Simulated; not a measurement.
Records of electronic-structure calculations.

```json
{"subject": "I(V) of Al(111) + 1 layer Pd(111) / 5.0 Å vacuum / Al(111)", "lattice_ang": [[2.8623, 0.0, 0.0], [-1.4312, 2.4789, 0.0], [0.0, 0.0, 67.9473]], "atoms": [["Al", 0.0, 0.0, 0.103], ["Al", 0.3333, 0.6667, 0.1374], ["Al", 0.6667, 0.3333, 0.1718], ["Al", 0.0, 0.0, 0.2062], ["Al", 0.3333, 0.6667, 0.2406], ["Al", 0.6667, 0.3333, 0.275], ["Al", 0.0, 0.0, 0.3094], ["Al", 0.3333, 0.6667, 0.3438], ["Al", 0.6667, 0.3333, 0.3782], ["Al", 0.0, 0.0, 0.4126], ["Al", 0.3333, 0.6667, 0.447], ["Pd", 0.6667, 0.3333, 0.4794], ["Al", 0.3333, 0.6667, 0.553], ["Al", 0.6667, 0.3333, 0.5874], ["Al", 0.0, 0.0, 0.6218], ["Al", 0.3333, 0.6667, 0.6562], ["Al", 0.6667, 0.3333, 0.6906], ["Al", 0.0, 0.0, 0.725], ["Al", 0.3333, 0.6667, 0.7594], ["Al", 0.6667, 0.3333, 0.7938], ["Al", 0.0, 0.0, 0.8282], ["Al", 0.3333, 0.6667, 0.8626], ["Al", 0.6667, 0.3333, 0.897]], "method": "plane-wave DFT, PBE, PAW files; density and current solved under bias between two reservoirs (Landauer), atoms on ideal sites; PAW set soft_1 (and 2 further levels or steps)", "program": "unnamed code", "settings_of_one_run": "cutoff 420 eV, 8×8×1 k-mesh, Fermi-Dirac occupations, smearing width 0.1 eV, lead face Al(111), overlayer Pd(111), overlayer layers 1, gap 5 A, plane to plane, PAW set soft 1", "cost": "2 runs, 8.6 min in all on 4 threads of Arm Neoverse V1, shared host (the runs of this entry)", "notes": "The program’s warnings: xc potential rough in thin density. On every other k-point the current differs by up to 1.7 % (at 0.5 V), a sign, though no proof, that the mesh serves.", "results": {"conductance_at_0_v": "7.6e13 S/m²", "current_density_at_minus_1_v": "-8.21e13 A/m²", "current_density_at_minus_0p5_v": "-3.99e13 A/m²", "current_density_at_0p5_v": "3.57e13 A/m²", "current_density_at_1_v": "6.65e13 A/m²", "voltage_drop_at_1_v": "0.971 V"}}
```

[Logs are printed without paths, hosts, clocks, repeated set-up lines and the standing remarks that a program may print on its own settings, such as how far it seeks lower states.]

[Hosts, paths, dates, database ids (printed as entryN), source tags and the programs' standing remarks are cut or masked in the printed files.]
